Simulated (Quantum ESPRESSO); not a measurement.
# Band extrema and thermoelectric coefficients of KMgBr3 (invented, perovskite type), part 3 of 6

Wanted: the gap, valleys, effective masses and constant-relaxation-time transport of KMgBr3 (invented, perovskite type).

Quantum ESPRESSO 7.5; DFT PBE, scalar-relativistic, plane waves, GBRV ultrasoft pseudopotentials.

So far, gap on the ground-state mesh (eV): step 2 (a first look on a coarse mesh) 2.65; step 3 (relaxing cell and atoms, occupations fixed, SCF threshold …) 2.66. The relaxed cell has a = 5.354 Å (conventional setting).

## (4) Ground state

The self-consistent density of the unstrained cell, on which its band runs build.

File scf.in:

```
&CONTROL
  calculation = 'scf'
  prefix      = 'x'
  outdir      = './tmp'
  pseudo_dir  = './pseudo'
  tprnfor     = .true.
  tstress     = .true.
/
&SYSTEM
  ibrav       = 0
  nat         = 5
  ntyp        = 3
  ecutwfc     = 45.0
  ecutrho     = 270.0
  occupations = 'fixed'
  nbnd        = 22
/
&ELECTRONS
  conv_thr         = 1.0d-12
  mixing_beta      = 0.7
  electron_maxstep = 100
/
ATOMIC_SPECIES
 K      39.0983  K.upf
 Mg     24.3050  Mg.upf
 Br     79.9040  Br.upf
CELL_PARAMETERS angstrom
     5.354254915    0.000000000    0.000000000
     0.000000000    5.354254915    0.000000000
     0.000000000    0.000000000    5.354254915
ATOMIC_POSITIONS crystal
 K      0.000000000   0.000000000   0.000000000
 Mg     0.500000000   0.500000000   0.500000000
 Br     0.500000000   0.500000000   0.000000000
 Br     0.500000000   0.000000000   0.500000000
 Br     0.000000000   0.500000000   0.500000000
K_POINTS automatic
 4 4 4 0 0 0
```

Run with:

```console
OMP_NUM_THREADS=1 mpirun -n 4 pw.x -nk 4 -in scf.in > scf.out
```

What it wrote:

```text
[banner, memory and clock lines left out]
Program PWSCF v.7.5

     Message from routine setup:
     using ibrav=0 with symmetry is DISCOURAGED, use correct ibrav instead

     G-vector sticks info

     bravais-lattice index     =            0
     lattice parameter (alat)  =      10.1181  a.u.
     unit-cell volume          =    1035.8425 (a.u.)^3
     number of atoms/cell      =            5
     number of atomic types    =            3
     number of electrons       =        40.00
     number of Kohn-Sham states=           22
     kinetic-energy cutoff     =      45.0000  Ry
     charge density cutoff     =     270.0000  Ry
     scf convergence threshold =      1.0E-12
     mixing beta               =       0.7000
     number of iterations used =            8  plain     mixing
     Exchange-correlation=  SLA  PW   PBX  PBC
                           (   1   4   3   4   0   0   0)

     celldm(1)=  10.118075  celldm(2)=   0.000000  celldm(3)=   0.000000
     celldm(4)=   0.000000  celldm(5)=   0.000000  celldm(6)=   0.000000

     crystal axes: (cart. coord. in units of alat)
               a(1) = (   1.000000   0.000000   0.000000 )
               a(2) = (   0.000000   1.000000   0.000000 )
               a(3) = (   0.000000   0.000000   1.000000 )

     reciprocal axes: (cart. coord. in units 2 pi/alat)
               b(1) = (  1.000000  0.000000  0.000000 )
               b(2) = (  0.000000  1.000000  0.000000 )
               b(3) = (  0.000000  0.000000  1.000000 )

     PseudoPot. # 1 for K  read from file:
     ./pseudo/K.upf
     Pseudo is Ultrasoft + core correction, Zval =  9.0
     Using radial grid of  841 points,  6 beta functions with:
                l(1) =   0
                l(2) =   0
                l(3) =   1
                l(4) =   1
                l(5) =   2
                l(6) =   2
     Q(r) pseudized with  6 coefficients,  rinner =    1.500   1.500   1.500
                                                       1.500   1.500

     PseudoPot. # 2 for Mg read from file:
     ./pseudo/Mg.upf
     Pseudo is Ultrasoft, Zval = 10.0
     Using radial grid of  821 points,  7 beta functions with:
                l(1) =   0
                l(2) =   0
                l(3) =   0
                l(4) =   1
                l(5) =   1
                l(6) =   2
                l(7) =   2
     Q(r) pseudized with  8 coefficients,  rinner =    1.200   1.200   1.200
                                                       1.200   1.200

     PseudoPot. # 3 for Br read from file:
     ./pseudo/Br.upf
     Pseudo is Ultrasoft + core correction, Zval =  7.0
     Using radial grid of  879 points,  6 beta functions with:
                l(1) =   0
                l(2) =   0
                l(3) =   1
                l(4) =   1
                l(5) =   2
                l(6) =   2
     Q(r) pseudized with  8 coefficients,  rinner =    1.100   1.100   1.100
                                                       1.100   1.100

     atomic species   valence    mass     pseudopotential
     K                 9.00    39.09830     K ( 1.00)
     Mg               10.00    24.30500     Mg( 1.00)
     Br                7.00    79.90400     Br( 1.00)

     48 Sym. Ops., with inversion, found

   Cartesian axes

     site n.     atom                  positions (alat units)
         1        K      tau(   1) = (   0.0000000   0.0000000   0.0000000  )
         2        Mg     tau(   2) = (   0.5000000   0.5000000   0.5000000  )
         3        Br     tau(   3) = (   0.5000000   0.5000000   0.0000000  )
         4        Br     tau(   4) = (   0.5000000   0.0000000   0.5000000  )
         5        Br     tau(   5) = (   0.0000000   0.5000000   0.5000000  )

     number of k points=    10
                       cart. coord. in units 2pi/alat
        k(    1) = (   0.0000000   0.0000000   0.0000000), wk =   0.0312500
        k(    2) = (   0.0000000   0.0000000   0.2500000), wk =   0.1875000
        k(    3) = (   0.0000000   0.0000000  -0.5000000), wk =   0.0937500
        k(    4) = (   0.0000000   0.2500000   0.2500000), wk =   0.3750000
        k(    5) = (   0.0000000   0.2500000  -0.5000000), wk =   0.3750000
        k(    6) = (   0.0000000  -0.5000000  -0.5000000), wk =   0.0937500
        k(    7) = (   0.2500000   0.2500000   0.2500000), wk =   0.2500000
        k(    8) = (   0.2500000   0.2500000  -0.5000000), wk =   0.3750000
        k(    9) = (   0.2500000  -0.5000000  -0.5000000), wk =   0.1875000
        k(   10) = (  -0.5000000  -0.5000000  -0.5000000), wk =   0.0312500

     Dense  grid:    77605 G-vectors     FFT dimensions: (  54,  54,  54)

     Smooth grid:    42211 G-vectors     FFT dimensions: (  45,  45,  45)

     Initial potential from superposition of free atoms

     starting charge      39.1963, renormalised to      40.0000
     Starting wfcs are   25 randomized atomic wfcs

     per-process dynamical memory:    60.9 Mb

     Self-consistent Calculation

     iteration #  1     ecut=    45.00 Ry     beta= 0.70
     Davidson diagonalization with overlap
     ethr =  1.00E-02,  avg # of iterations =  2.8

     Threshold (ethr) on eigenvalues was too large:
     Diagonalizing with lowered threshold

     Davidson diagonalization with overlap
     ethr =  5.81E-04,  avg # of iterations =  2.2

     total energy              =    -323.36336033 Ry
     estimated scf accuracy    <       0.21795818 Ry

     iteration #  2     ecut=    45.00 Ry     beta= 0.70
     Davidson diagonalization with overlap
     ethr =  5.45E-04,  avg # of iterations =  3.6

     total energy              =    -323.42249008 Ry
     estimated scf accuracy    <       0.01757190 Ry

     iteration #  3     ecut=    45.00 Ry     beta= 0.70
     Davidson diagonalization with overlap
     ethr =  4.39E-05,  avg # of iterations =  5.3

     total energy              =    -323.42673579 Ry
     estimated scf accuracy    <       0.00070513 Ry

     iteration #  4     ecut=    45.00 Ry     beta= 0.70
     Davidson diagonalization with overlap
     ethr =  1.76E-06,  avg # of iterations =  5.6

     total energy              =    -323.42695566 Ry
     estimated scf accuracy    <       0.00002397 Ry

     iteration #  5     ecut=    45.00 Ry     beta= 0.70
     Davidson diagonalization with overlap
     ethr =  5.99E-08,  avg # of iterations =  4.7

     total energy              =    -323.42696893 Ry
     estimated scf accuracy    <       0.00000032 Ry

     iteration #  6     ecut=    45.00 Ry     beta= 0.70
     Davidson diagonalization with overlap
     ethr =  8.08E-10,  avg # of iterations =  5.6

     total energy              =    -323.42696948 Ry
     estimated scf accuracy    <       0.00000005 Ry

     iteration #  7     ecut=    45.00 Ry     beta= 0.70
     Davidson diagonalization with overlap
     ethr =  1.32E-10,  avg # of iterations =  2.9

     total energy              =    -323.42696950 Ry
     estimated scf accuracy    <          8.3E-10 Ry

     iteration #  8     ecut=    45.00 Ry     beta= 0.70
     Davidson diagonalization with overlap
     ethr =  2.08E-12,  avg # of iterations =  7.9

     total energy              =    -323.42696950 Ry
     estimated scf accuracy    <          1.0E-10 Ry

     iteration #  9     ecut=    45.00 Ry     beta= 0.70
     Davidson diagonalization with overlap
     ethr =  2.49E-13,  avg # of iterations =  3.7

     total energy              =    -323.42696950 Ry
     estimated scf accuracy    <          4.0E-11 Ry

     iteration # 10     ecut=    45.00 Ry     beta= 0.70
     Davidson diagonalization with overlap
     ethr =  1.01E-13,  avg # of iterations =  2.2

     End of self-consistent calculation

          k = 0.0000 0.0000 0.0000 (  5257 PWs)   bands (ev):

   -72.7228 -39.4850 -39.4850 -39.4850 -26.4681 -11.3460 -10.6397 -10.6397
    -9.9305  -9.9305  -9.9305  -0.6190  -0.6190  -0.6190   1.5927   1.5927
     1.5927   1.8869   1.8869   1.8869   5.0241   6.6680

          k = 0.0000 0.0000 0.2500 (  5270 PWs)   bands (ev):

   -72.7228 -39.4850 -39.4850 -39.4850 -26.4680 -11.2716 -10.7373 -10.6369
    -9.9296  -9.9296  -9.9102  -0.5294  -0.5093  -0.5093   1.2607   1.4226
     1.4226   1.4753   1.7901   1.7901   5.9839   7.3518

          k = 0.0000 0.0000-0.5000 (  5294 PWs)   bands (ev):

   -72.7228 -39.4851 -39.4850 -39.4850 -26.4679 -11.1589 -10.8698 -10.6340
    -9.9287  -9.9287  -9.8936  -0.3735  -0.3735  -0.3529   0.6782   1.1855
     1.1855   1.3658   1.7459   1.7459   7.2270   8.6463

          k = 0.0000 0.2500 0.2500 (  5287 PWs)   bands (ev):

   -72.7228 -39.4851 -39.4851 -39.4850 -26.4679 -11.1977 -10.7674 -10.6884
    -9.9287  -9.9171  -9.9119  -0.9783  -0.3882   0.1078   0.6396   1.2944
     1.3611   1.5781   1.5969   1.9521   6.6185   7.9071

          k = 0.0000 0.2500-0.5000 (  5280 PWs)   bands (ev):

   -72.7228 -39.4851 -39.4851 -39.4850 -26.4678 -11.0782 -10.8771 -10.7042
    -9.9278  -9.9185  -9.9015  -1.1255  -0.2334   0.2817   0.5303   1.0625
     1.1709   1.4718   1.5706   1.9927   7.7427   9.0104

          k = 0.0000-0.5000-0.5000 (  5280 PWs)   bands (ev):

   -72.7228 -39.4851 -39.4851 -39.4850 -26.4677 -10.8885 -10.8843 -10.8843
    -9.9269  -9.9085  -9.9085  -1.4169  -0.0426   0.0179   1.0886   1.0886
     1.1564   1.1564   1.2694   2.3404   9.1294   9.3320

          k = 0.2500 0.2500 0.2500 (  5286 PWs)   bands (ev):

   -72.7228 -39.4851 -39.4851 -39.4850 -26.4678 -11.1299 -10.7573 -10.7573
    -9.9253  -9.9253  -9.9098  -1.4183   0.1939   0.1939   0.5386   0.8704
     0.8704   1.9477   1.9493   1.9493   6.9695   8.1863

          k = 0.2500 0.2500-0.5000 (  5286 PWs)   bands (ev):

   -72.7228 -39.4851 -39.4851 -39.4851 -26.4677 -11.0143 -10.8732 -10.7469
    -9.9337  -9.9177  -9.9127  -1.6525   0.2661   0.4097   0.4678   0.5068
     1.1035   1.8477   1.9456   2.0724   7.8607   8.6036

          k = 0.2500-0.5000-0.5000 (  5292 PWs)   bands (ev):

   -72.7229 -39.4851 -39.4851 -39.4850 -26.4676 -10.8712 -10.8693 -10.8693
    -9.9328  -9.9234  -9.9234  -1.9590   0.0846   0.4192   0.4192   0.7050
     1.2761   1.9533   1.9533   2.3499   8.2641   8.6509

          k =-0.5000-0.5000-0.5000 (  5232 PWs)   bands (ev):

   -72.7228 -39.4851 -39.4851 -39.4851 -26.4675 -10.8537 -10.8537 -10.8537
    -9.9387  -9.9387  -9.9387  -2.3009   0.1537   0.1537   0.1537   1.2828
     1.2828   2.3594   2.3594   2.3594   7.7029   8.0115

     highest occupied, lowest unoccupied level (ev):     2.3594    5.0241

!    total energy              =    -323.42696950 Ry
     estimated scf accuracy    <          7.0E-13 Ry

     The total energy is the sum of the following terms:
     one-electron contribution =    -156.64735217 Ry
     hartree contribution      =      86.67285825 Ry
     xc contribution           =    -104.53798078 Ry
     ewald contribution        =    -148.91449480 Ry

     convergence has been achieved in  10 iterations

     Forces acting on atoms (cartesian axes, Ry/au):

     atom    1 type  1   force =     0.00000000    0.00000000    0.00000000
     atom    2 type  2   force =     0.00000000    0.00000000    0.00000000
     atom    3 type  3   force =     0.00000000    0.00000000    0.00000000
     atom    4 type  3   force =     0.00000000    0.00000000    0.00000000
     atom    5 type  3   force =     0.00000000    0.00000000    0.00000000

     Total force =     0.000000     Total SCF correction =     0.000000

     Computing stress (Cartesian axis) and pressure

          total   stress  (Ry/bohr**3)                   (kbar)     P=       -0.02
  -0.00000012   0.00000000   0.00000000           -0.02        0.00        0.00
   0.00000000  -0.00000012   0.00000000            0.00       -0.02        0.00
   0.00000000   0.00000000  -0.00000012            0.00        0.00       -0.02

     XML data file, charge density, pseudopotentials, collected wavefunctions
```

Elapsed: 25 s, on 4 MPI ranks of Intel Xeon Platinum 8488C (Sapphire Rapids), shared host; peak memory 0.16 GiB.

At this level the gap is 2.66 eV on the k-mesh of the self-consistent run, which can miss the band edges.

(Part 3 of 6 ends here.)

[Launcher and loader lines and one remark on files are left out of these logs.]

[Logs are printed without paths, hosts, clocks, repeated set-up lines and the standing remarks that a program may print on its own settings, such as how far it seeks lower states.]

[Hosts, paths, dates, database ids (printed as entryN), source tags and the programs' standing remarks are cut or masked in the printed files.]
